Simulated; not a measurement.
# Si on Hf(0001): change of the work function

Aim: the work function of Hf(0001) at several coverages of Si (fcc site), and the dipole that each adsorbate carries.

Program: an electronic-structure code. Level of theory: plane-wave DFT, PBE, built-in PAW. Results are calculated unless marked as measured.

## (1) The starting structure

The cell holds 4 atoms: 4 Hf. Cell: a = 3.200 Å, b = 3.200 Å, c = 25.594 Å, α = 90.0°, β = 90.0°, γ = 60.0°. Vacuum lies along c.

## (2) The clean slab

The bare slab comes first, as the zero from which every change is counted. The two lowest layers are held at bulk places and the upper ones relax. The dipole correction removes the false field that a one-sided slab makes across the periodic vacuum, so each face gets a flat vacuum level of its own.

Contents of input.yaml:

```yaml
crystal:
  lattice:
    - [3.2, 0.0, 0.0]
    - [1.6, 2.7712812921, 0.0]
    - [0.0, 0.0, 25.5936]
  atoms:
    - { symbol: Hf, position: [0.6666666667, 0.6666666667, 0.3516504126] }
    - { symbol: Hf, position: [0.0, 0.0, 0.4505501375] }
    - { symbol: Hf, position: [0.6666666667, 0.6666666667, 0.5494498625] }
    - { symbol: Hf, position: [0.0, 0.0, 0.6483495874] }
kpoints:
  mp_grid: { grid: [12, 12, 1] }
hamiltonian:
  xc: pbe
scf:
  occupations: { method: fermi_dirac, width: 0.1 }
  convergence: { dr2_threshold: 1.0e-08 }
efield:
  axis: 3
  dipole_correction: true
  ramp_position: 0.97
  ramp_width: 0.06
relax:
  f_tol: 0.02
  max_steps: 60
  constraints: [{ sites: [0, 1] }]
output:
  write_potential: true
  write_density: true
  volumetric_format: npy
```

Launch:

```sh
> dft run input.yaml --threads 4 --pin off --max-ram 16384MiB --backend cpu --events-out ev --progress --plain --runs-dir out
```

Numbers of over 12 decimals in the logs are rounded to 6 here.

The program printed:

```text
Engine: dft, aarch64-unknown-linux-gnu
Pseudopotentials: kind: paw
Pseudopotential: Hf, paw, valence charge 26, recommended cutoff 420 eV (normal), Hf.paw
Functional definition: PBE
  parameter kappa = 0.804
  parameter beta = 0.066725
  exchange = pbe_x(kappa = kappa, mu = beta*pi^2/3)
  correlation = pbe_c(beta = beta)
Crystal: 4 atoms, lattice volume = 226.967 Å³
Basis set: ecut = 420 eV, 4501 PW (Γ), exchange–correlation on 48×48×360 points (8 copies of the dense FFT grid, shifted against one another)
Bands: 63, of which v1, the nominal top of the filled ones, is band 52 counted from 1 (51 counted from 0)
Symmetry: 6 space group operations
k-points: 19 of 144 (time reversal used)
Non-local potential: Hf, projectors of the file, l = 0: 3, l = 1: 2, l = 2: 2, l = 3: 3
PAW form: soft (Blöchl's): semilocal exchange-correlation on the pseudo side does not see the compensation charge
PAW one-centre angular grid: Hf, 590 points (default); XC on 64 Gauss nodes
Initial density: superposition of atomic densities (neutral atoms: chi_scale 0, normalization atom), corrected by the library's trained network
Initial wavefunctions: pseudopotential atomic-orbital guess
Functional: x = pbe(κ = 0.804, μ = 0.219515), c = pbe(β = 0.066725)
SCF iter   1: F=—  HF=-62883.574226 eV  |F-HF|=—  |Δ(HF+E_count)|=         —  Δρ=6.91e-3  dr2=2.48e0  ethr=1.77e-3  p=0.000 e·Å  D=2.71e-14 V/Å  ΔV_dip=-0.00 eV  dr2_dipole=5.24e-7  V_vac-E_F(+/−)=4.47/4.47 eV  ⟨swp⟩=5.7  Hψ=3956  notcnv=0
efield: sawtooth ramp at fractional position 0.9700 (set: `efield.ramp_position`, or a place that a band, a saddle search or an elastic batch's reference lends), width 0.0600; the density the first Hamiltonian is built on has a dipole p = 0.000 e·Å; the dipole correction subtracts the counter field D = 2.71e-14 V/Å, which shifts the + side's vacuum level by -0.00 eV against the − side's; the planar-averaged density in the ramp window peaks in size at 2.6e-5 e/Å³
preconditioner: auto → LDOS  [metal: Δε(μ)=0.011 eV  Ē_g=17.068 eV  σ=0.100 eV  W_gap=0.03  n_scr=60 (ndim 8)  ℏωp=24.1 eV  f_vac=0.553  D(μ)=6.26/eV (n_scr^D=18)  β→1.0]
SCF iter   2: F=—  HF=-62883.510512 eV  |F-HF|=—  |Δ(HF+E_count)|=   6.37e-2  Δρ=2.12e-3  dr2=5.30e-2  ethr=1.77e-3  p=-0.000 e·Å  D=-3.82e-6 V/Å  ΔV_dip=0.00 eV  dr2_dipole=6.74e-7  V_vac-E_F(+/−)=4.35/4.35 eV  ⟨swp⟩=2.1  Hψ=1531  notcnv=0  defer=7
SCF iter   3: F=—  HF=-62883.507732 eV  |F-HF|=—  |Δ(HF+E_count)|=   2.78e-3  Δρ=1.29e-3  dr2=1.82e-2  ethr=5.10e-5  p=0.000 e·Å  D=2.75e-6 V/Å  ΔV_dip=-0.00 eV  dr2_dipole=1.17e-7  V_vac-E_F(+/−)=4.38/4.38 eV  ⟨swp⟩=2.0  Hψ=2304  notcnv=0  defer=7
SCF iter   4: F=—  HF=-62883.506374 eV  |F-HF|=—  |Δ(HF+E_count)|=   1.36e-3  Δρ=3.13e-4  dr2=1.35e-3  ethr=1.75e-5  p=0.000 e·Å  D=1.63e-6 V/Å  ΔV_dip=-0.00 eV  dr2_dipole=2.59e-8  V_vac-E_F(+/−)=4.37/4.37 eV  ⟨swp⟩=1.8  Hψ=1505  notcnv=0  defer=7
SCF iter   5: F=—  HF=-62883.506585 eV  |F-HF|=—  |Δ(HF+E_count)|=   2.11e-4  Δρ=1.18e-4  dr2=3.29e-5  ethr=1.30e-6  p=0.000 e·Å  D=8.47e-7 V/Å  ΔV_dip=-0.00 eV  dr2_dipole=1.09e-8  V_vac-E_F(+/−)=4.36/4.36 eV  ⟨swp⟩=1.8  Hψ=1734  notcnv=0  defer=7
SCF iter   6: F=—  HF=-62883.506637 eV  |F-HF|=—  |Δ(HF+E_count)|=   5.19e-5  Δρ=4.63e-5  dr2=7.25e-6  ethr=3.16e-8  p=0.000 e·Å  D=5.79e-7 V/Å  ΔV_dip=-0.00 eV  dr2_dipole=1.52e-8  V_vac-E_F(+/−)=4.36/4.36 eV  ⟨swp⟩=2.2  Hψ=2138  notcnv=0  defer=7
SCF iter   7: F=—  HF=-62883.506507 eV  |F-HF|=—  |Δ(HF+E_count)|=   1.30e-4  Δρ=1.59e-5  dr2=7.02e-7  ethr=6.97e-9  p=0.000 e·Å  D=3.08e-7 V/Å  ΔV_dip=-0.00 eV  dr2_dipole=4.33e-9  V_vac-E_F(+/−)=4.36/4.36 eV  ⟨swp⟩=2.1  Hψ=2094  notcnv=0  defer=7
SCF iter   8: F=—  HF=-62883.506508 eV  |F-HF|=—  |Δ(HF+E_count)|=   1.20e-6  Δρ=6.71e-6  dr2=1.23e-7  ethr=6.75e-10  p=0.000 e·Å  D=2.18e-7 V/Å  ΔV_dip=-0.00 eV  dr2_dipole=8.53e-10  V_vac-E_F(+/−)=4.36/4.36 eV  ⟨swp⟩=2.1  Hψ=2101  notcnv=0  defer=7
SCF iter   9: F=—  HF=-62883.506508 eV  |F-HF|=—  |Δ(HF+E_count)|=   2.68e-7  Δρ=2.35e-6  dr2=1.92e-8  ethr=1.18e-10  p=0.000 e·Å  D=1.16e-7 V/Å  ΔV_dip=-0.00 eV  dr2_dipole=6.93e-14  V_vac-E_F(+/−)=4.36/4.36 eV  ⟨swp⟩=2.1  Hψ=2128  notcnv=0  defer=7
SCF iter  10: F=-62883.506508 eV  HF=-62883.506508 eV  |F-HF|=1.14e-8  |Δ(HF+E_count)|=   5.79e-8  Δρ=9.35e-7  dr2=3.60e-9  ethr=9.62e-12  p=0.000 e·Å  D=6.53e-8 V/Å  ΔV_dip=-0.00 eV  dr2_dipole=3.71e-14  V_vac-E_F(+/−)=4.36/4.36 eV  ⟨swp⟩=9.3  Hψ=8899  notcnv=0
SCF 1 converged in 10 iterations: F = -62883.506508 eV  dr2 = 3.60e-9
  greatest PAW one-centre occupation: 0.999 electrons in one spin orbital (limit 2), on the Hf atom at site 0 (counted from 0), in its partial waves of l = 0
relax step   1: F+E_penalty+E_count = -62883.50650814 eV  Δ(F+E_penalty+E_count) = +0.000e0 eV  max|allowed force component| = 8.192e-1 eV/Å  Δτ_max = 0.0000 Å  (10 SCF iters, accepted)
Initial density: handed on by an earlier stage of this run
Initial wavefunctions: those handed on with the density
SCF iter   1: F=—  HF=-62883.670937 eV  |F-HF|=—  |Δ(HF+E_count)|=         —  Δρ=9.48e-3  dr2=3.84e0  ethr=3.10e-3  p=0.000 e·Å  D=6.60e-8 V/Å  ΔV_dip=-0.00 eV  dr2_dipole=9.17e-1  V_vac-E_F(+/−)=4.38/4.38 eV  ⟨swp⟩=4.2  Hψ=2490  notcnv=0  defer=4
efield: sawtooth ramp at fractional position 0.9700 (set: `efield.ramp_position`, or a place that a band, a saddle search or an elastic batch's reference lends), width 0.0600; the density the first Hamiltonian is built on has a dipole p = 0.000 e·Å; the dipole correction subtracts the counter field D = 6.60e-8 V/Å, which shifts the + side's vacuum level by -0.00 eV against the − side's; the planar-averaged density in the ramp window peaks in size at 1.4e-7 e/Å³
preconditioner: auto → LDOS  [metal: Δε(μ)=0.008 eV  Ē_g=17.092 eV  σ=0.100 eV  W_gap=0.02  n_scr=60 (ndim 8)  ℏωp=24.1 eV  f_vac=0.557  D(μ)=5.33/eV (n_scr^D=16)  β→1.0]
SCF iter   2: F=—  HF=-62883.538296 eV  |F-HF|=—  |Δ(HF+E_count)|=   1.33e-1  Δρ=5.98e-3  dr2=4.50e-1  ethr=3.10e-3  p=0.009 e·Å  D=7.20e-3 V/Å  ΔV_dip=-0.18 eV  dr2_dipole=3.63e-2  V_vac-E_F(+/−)=4.18/4.36 eV  ⟨swp⟩=2.5  Hψ=1712  notcnv=0  defer=10
SCF iter   3: F=—  HF=-62883.508561 eV  |F-HF|=—  |Δ(HF+E_count)|=   2.97e-2  Δρ=2.78e-3  dr2=4.73e-2  ethr=4.33e-4  p=0.006 e·Å  D=4.46e-3 V/Å  ΔV_dip=-0.11 eV  dr2_dipole=3.42e-5  V_vac-E_F(+/−)=4.27/4.38 eV  ⟨swp⟩=3.0  Hψ=2355  notcnv=0  defer=10
[...]
SCF iter   7: F=—  HF=-62883.565817 eV  |F-HF|=—  |Δ(HF+E_count)|=   2.18e-6  Δρ=1.74e-5  dr2=7.22e-7  ethr=1.52e-8  p=0.002 e·Å  D=1.44e-3 V/Å  ΔV_dip=-0.04 eV  dr2_dipole=8.37e-8  V_vac-E_F(+/−)=4.34/4.38 eV  ⟨swp⟩=2.1  Hψ=2209  notcnv=0  defer=8
SCF iter   8: F=—  HF=-62883.565680 eV  |F-HF|=—  |Δ(HF+E_count)|=   1.37e-4  Δρ=6.75e-6  dr2=4.18e-7  ethr=6.94e-10  p=0.002 e·Å  D=1.36e-3 V/Å  ΔV_dip=-0.03 eV  dr2_dipole=1.31e-7  V_vac-E_F(+/−)=4.34/4.38 eV  ⟨swp⟩=2.2  Hψ=2159  notcnv=0  defer=8
SCF iter   9: F=—  HF=-62883.565680 eV  |F-HF|=—  |Δ(HF+E_count)|=   1.20e-7  Δρ=2.37e-6  dr2=6.97e-8  ethr=4.02e-10  p=0.002 e·Å  D=1.34e-3 V/Å  ΔV_dip=-0.03 eV  dr2_dipole=2.16e-8  V_vac-E_F(+/−)=4.34/4.38 eV  ⟨swp⟩=2.3  Hψ=1598  notcnv=0  defer=8
SCF iter  10: F=—  HF=-62883.565680 eV  |F-HF|=—  |Δ(HF+E_count)|=   2.58e-8  Δρ=9.36e-7  dr2=2.09e-8  ethr=6.70e-11  p=0.002 e·Å  D=1.33e-3 V/Å  ΔV_dip=-0.03 eV  dr2_dipole=7.64e-9  V_vac-E_F(+/−)=4.34/4.38 eV  ⟨swp⟩=2.1  Hψ=1661  notcnv=0  defer=8
SCF iter  11: F=-62883.565680 eV  HF=-62883.565680 eV  |F-HF|=6.62e-10  |Δ(HF+E_count)|=   3.39e-9  Δρ=3.51e-7  dr2=1.45e-9  ethr=9.62e-12  p=0.002 e·Å  D=1.32e-3 V/Å  ΔV_dip=-0.03 eV  dr2_dipole=2.40e-10  V_vac-E_F(+/−)=4.34/4.38 eV  ⟨swp⟩=9.8  Hψ=9095  notcnv=0
SCF 3 converged in 11 iterations: F = -62883.565680 eV  dr2 = 1.45e-9
relax step   3: F+E_penalty+E_count = -62883.56567999 eV  Δ(F+E_penalty+E_count) = -5.917e-2 eV  max|allowed force component| = 1.717e-1 eV/Å  Δτ_max = 0.0893 Å  (11 SCF iters, accepted)
[...]
relax step   4: F+E_penalty+E_count = -62883.56763627 eV  Δ(F+E_penalty+E_count) = -1.956e-3 eV  max|allowed force component| = 4.706e-2 eV/Å  Δτ_max = 0.0184 Å  (8 SCF iters, accepted)
SCF iter   1: F=—  HF=-62883.568121 eV  |F-HF|=—  |Δ(HF+E_count)|=         —  Δρ=3.45e-4  dr2=2.61e-3  ethr=5.67e-5  p=0.003 e·Å  D=2.04e-3 V/Å  ΔV_dip=-0.05 eV  dr2_dipole=3.65e-5  V_vac-E_F(+/−)=4.33/4.38 eV  ⟨swp⟩=2.0  Hψ=1658  notcnv=0  defer=9
efield: sawtooth ramp at fractional position 0.9700 (set: `efield.ramp_position`, or a place that a band, a saddle search or an elastic batch's reference lends), width 0.0600; the density the first Hamiltonian is built on has a dipole p = 0.003 e·Å; the dipole correction subtracts the counter field D = 2.04e-3 V/Å, which shifts the + side's vacuum level by -0.05 eV against the − side's; the planar-averaged density in the ramp window peaks in size at 1.6e-7 e/Å³
preconditioner: auto → LDOS  [metal: Δε(μ)=0.009 eV  Ē_g=17.042 eV  σ=0.100 eV  W_gap=0.02  n_scr=60 (ndim 8)  ℏωp=24.1 eV  f_vac=0.554  D(μ)=6.18/eV (n_scr^D=18)  β→1.0]
SCF iter   2: F=—  HF=-62883.567979 eV  |F-HF|=—  |Δ(HF+E_count)|=   1.42e-4  Δρ=1.79e-4  dr2=3.66e-4  ethr=2.51e-6  p=0.002 e·Å  D=1.74e-3 V/Å  ΔV_dip=-0.04 eV  dr2_dipole=1.22e-5  V_vac-E_F(+/−)=4.34/4.38 eV  ⟨swp⟩=2.0  Hψ=1515  notcnv=0  defer=9
SCF iter   3: F=—  HF=-62883.567967 eV  |F-HF|=—  |Δ(HF+E_count)|=   1.25e-5  Δρ=8.58e-5  dr2=3.95e-5  ethr=3.52e-7  p=0.002 e·Å  D=1.86e-3 V/Å  ΔV_dip=-0.05 eV  dr2_dipole=3.65e-8  V_vac-E_F(+/−)=4.33/4.38 eV  ⟨swp⟩=2.0  Hψ=2093  notcnv=0  defer=9
SCF iter   4: F=—  HF=-62883.567971 eV  |F-HF|=—  |Δ(HF+E_count)|=   4.31e-6  Δρ=2.41e-5  dr2=7.73e-6  ethr=3.79e-8  p=0.002 e·Å  D=1.84e-3 V/Å  ΔV_dip=-0.05 eV  dr2_dipole=2.66e-6  V_vac-E_F(+/−)=4.33/4.38 eV  ⟨swp⟩=2.0  Hψ=2095  notcnv=0  defer=9
SCF iter   5: F=—  HF=-62883.567835 eV  |F-HF|=—  |Δ(HF+E_count)|=   1.36e-4  Δρ=9.27e-6  dr2=2.80e-7  ethr=7.43e-9  p=0.002 e·Å  D=1.84e-3 V/Å  ΔV_dip=-0.05 eV  dr2_dipole=1.37e-9  V_vac-E_F(+/−)=4.33/4.38 eV  ⟨swp⟩=2.0  Hψ=1657  notcnv=0  defer=9
SCF iter   6: F=—  HF=-62883.567835 eV  |F-HF|=—  |Δ(HF+E_count)|=   7.87e-8  Δρ=3.23e-6  dr2=5.28e-8  ethr=2.69e-10  p=0.002 e·Å  D=1.85e-3 V/Å  ΔV_dip=-0.05 eV  dr2_dipole=4.35e-9  V_vac-E_F(+/−)=4.33/4.38 eV  ⟨swp⟩=2.0  Hψ=2116  notcnv=0  defer=9
SCF iter   7: F=—  HF=-62883.567835 eV  |F-HF|=—  |Δ(HF+E_count)|=   3.57e-8  Δρ=1.30e-6  dr2=1.03e-8  ethr=9.62e-12  p=0.002 e·Å  D=1.86e-3 V/Å  ΔV_dip=-0.05 eV  dr2_dipole=3.94e-10  V_vac-E_F(+/−)=4.33/4.38 eV  ⟨swp⟩=10.3  Hψ=9635  notcnv=0
SCF iter   8: F=-62883.567835 eV  HF=-62883.567835 eV  |F-HF|=5.09e-11  |Δ(HF+E_count)|=   6.89e-9  Δρ=5.25e-7  dr2=1.69e-9  ethr=9.62e-12  p=0.002 e·Å  D=1.86e-3 V/Å  ΔV_dip=-0.05 eV  dr2_dipole=5.32e-10  V_vac-E_F(+/−)=4.33/4.38 eV  ⟨swp⟩=9.7  Hψ=8498  notcnv=0
SCF 5 converged in 8 iterations: F = -62883.567835 eV  dr2 = 1.69e-9
relax step   5: F+E_penalty+E_count = -62883.56783470 eV  Δ(F+E_penalty+E_count) = -1.984e-4 eV  max|allowed force component| = 1.704e-3 eV/Å  Δτ_max = 0.0094 Å  (8 SCF iters, accepted)
NSCF: frozen V_eff on 19 k-points
the band table was solved once a step of the walk had ended and its energy, with any forces and stress, was formed, with the checks that follow a solve (5245 applications of the Hamiltonian). They found nothing against the state; the energy, forces and stress were not computed again (output.eigenvalues in the input reference)
WARN: The output density's exchange-correlation potential varies sharply where the density is thin. Do not read a vacuum level from v_tot or v_xc, or from such a field of the output density. On a cell that repeats whose density bears no net charge and no dipole along the vacuum's axis use v_es (v_loc + v_h of the components); under efield.dipole_correction with no amplitude use v_es + v_field, which holds any externa [...]
SCF converged after 8 iterations
Free energy (F): -62883.567835 eV
Harris-Foulkes:  -62883.567835 eV  (|F-HF|=5.09e-11)
Internal energy: -62883.372085 eV  (E = F + TS)
E sigma→0 (E₀):  -62883.469960 eV
Entropy (-TS):   -0.195750 eV (-48.937 meV/atom)
Fermi energy:    5.322127 eV
Dipole field:    D = 0.001891 V/Å  (p = 0.002372 e·Å, saw-weighted, corrected)
Work function:   Φ+ = 4.3323 eV   Φ− = 4.3807 eV
Levels:          The Fermi level and band energies are counted from a zero that moves with the ramp; work functions are not
--- Per-component energies (eV) ---
  E_band       = -1375.554868
  E_kinetic    = 1692.852933
  E_local      = -198039.683772  (includes V_loc(G=0)·N_el)
  E_nonlocal   = -4977.793772
  E_hartree    = 97660.541322
  E_xc         = -1197.750381
  E_vxc        = -1061.044369  (∫ρ·V_xc dr)
  E_paw        = -27710.418735  (= ΣΔE_a)
  E_vpaw       = 5689.037659  (= ΣTr[D̂ρ^β])
  E_aug_tail   = -0.000005  (compensation charges beyond the density's cutoff)
  E_efield     = 0.000002  (sawtooth field / dipole correction)
  E_vefield    = -0.003193  (∫n·V_field dr)
  E_ewald      = 69688.880323
  E_smearing   = -0.195750  (= −TS)
  E_closure    = -0.000000  (closes the sum)
  Σ components = -62883.567835   (vs F -62883.567835, Δ=0.00e0)
--- Forces (eV/Å), atoms counted from 1 ---
  atom   1  Hf    -0.00000000     0.00000000     0.66028476
  atom   2  Hf     0.00000000    -0.00000000    -0.65727949
  atom   3  Hf    -0.00000000     0.00000000    -0.00130238
  atom   4  Hf     0.00000000    -0.00000000    -0.00170409
  max |Σ_I F_I| component: 1.19e-6 eV/Å
--- Band table (eV; the first three rows and the last of 19) ---
  k-point 0: bands = [... 48 lower, 5.0697, 5.3423, 5.7534, 6.0479, 6.3967, 6.3967, 6.4979, 6.4979, ... 7 higher]
  k-point 1: bands = [... 48 lower, 4.9871, 5.2870, 5.5948, 5.9285, 6.2135, 6.2357, 6.5548, 6.5574, ... 7 higher]
  k-point 2: bands = [... 48 lower, 4.6880, 4.9972, 5.1933, 5.5914, 5.7265, 5.9912, 6.3752, 6.6642, ... 7 higher]
  k-point 18: bands = [... 48 lower, 4.0352, 4.2042, 4.2896, 5.2805, 5.3081, 5.4817, 5.5196, 5.7372, ... 7 higher]
--- Relaxed structure (5 steps of the walk, 4 accepted, 0 SCFs on fresh bases) ---
  F+E_penalty+E_count = -62883.56783470 eV   max|allowed force component| = 1.704e-3 eV/Å
  atoms:
    - { symbol: Hf, position: [0.666667, 0.666667, 0.3516504126] }
    - { symbol: Hf, position: [0.0, 0.0, 0.4505501375] }
    - { symbol: Hf, position: [0.666667, 0.666667, 0.553686] }
    - { symbol: Hf, position: [0, 0, 0.646654] }
```

The job ended after 33 s (4 threads of Arm Neoverse V1, shared host; peak memory 0.71 GiB).

The steps of the relaxation:

```
step  energy less that of the first step (eV)  largest force component (eV/Å)
   1                                   0.0000                          0.8192
   2                                   0.0064                          1.1135
   3                                  -0.0592                          0.1717
   4                                  -0.0611                          0.0471
   5                                  -0.0613                          0.0017
```

Relaxation step 2 was tried and not accepted.

The run keeps the 6 symmetry operations that it works with, so distortions that break them were not tested.

The atoms that moved most (Å):

```csv
atom,dx,dy,dz,length
Hf3,0.000,0.000,0.108,0.108
Hf4,0.000,0.000,-0.043,0.043
```

Numbers from this step:

```yaml
energy_at_zero_smearing: -62883.4700 eV
work_function_upper_face: 4.332 eV
work_function_lower_face: 4.381 eV
dipole_along_the_normal: 0.002372 e·Å
step_between_the_vacuum_levels: -0.04841 eV
```

Running mean over 2.5312 Å of the planar mean; the ramp of the sawtooth is left out. Electron's electrostatic potential energy less the Fermi level against z:

```
z (Å)  electron's electrostatic potential energy less the Fermi level (eV)
  3.0                                                                 4.38
  3.5                                                                 4.38
  4.0                                                                 4.38
  4.5                                                                 4.37
  5.0                                                                 4.35
  5.5                                                                 4.30
  6.0                                                                 4.13
  6.5                                                                 3.64
  7.0                                                                 2.31
  7.5                                                               -0.568
  8.0                                                                -4.04
  8.5                                                                -6.61
  9.0                                                                -7.41
  9.5                                                                -7.41
 10.0                                                                -7.30
 10.5                                                                -7.25
 11.0                                                                -7.26
 11.5                                                                -7.25
 12.0                                                                -7.07
 12.5                                                                -6.75
 13.0                                                                -6.68
 13.5                                                                -6.90
 14.0                                                                -7.23
 14.5                                                                -7.58
 15.0                                                                -8.07
 15.5                                                                -8.20
 16.0                                                                -7.96
 16.5                                                                -7.55
 17.0                                                                -6.75
 17.5                                                                -4.37
 18.0                                                               -0.937
 18.5                                                                 2.06
 19.0                                                                 3.51
 19.5                                                                 4.05
 20.0                                                                 4.24
 20.5                                                                 4.30
 21.0                                                                 4.32
 21.5                                                                 4.33
 22.0                                                                 4.33
 22.5                                                                 4.33
```

The relaxation took 5 steps and lowered the energy by 0.061 eV; the largest force on the free atoms ends at 0.0017 eV/Å.

The work function of the upper face is 4.33 eV.

(Continued in part 2 of 4.)

[Logs are printed without paths, hosts, clocks, repeated set-up lines and the standing remarks that a program may print on its own settings, such as how far it seeks lower states.]

[Hosts, paths, dates, database ids (printed as entryN), source tags and the programs' standing remarks are cut or masked in the printed files.]

[Maps of the electrostatic potential energy from the program leave out the sawtooth potential of an applied field or a dipole correction, so their vacuum need not be flat; planar profiles and work functions include it.]
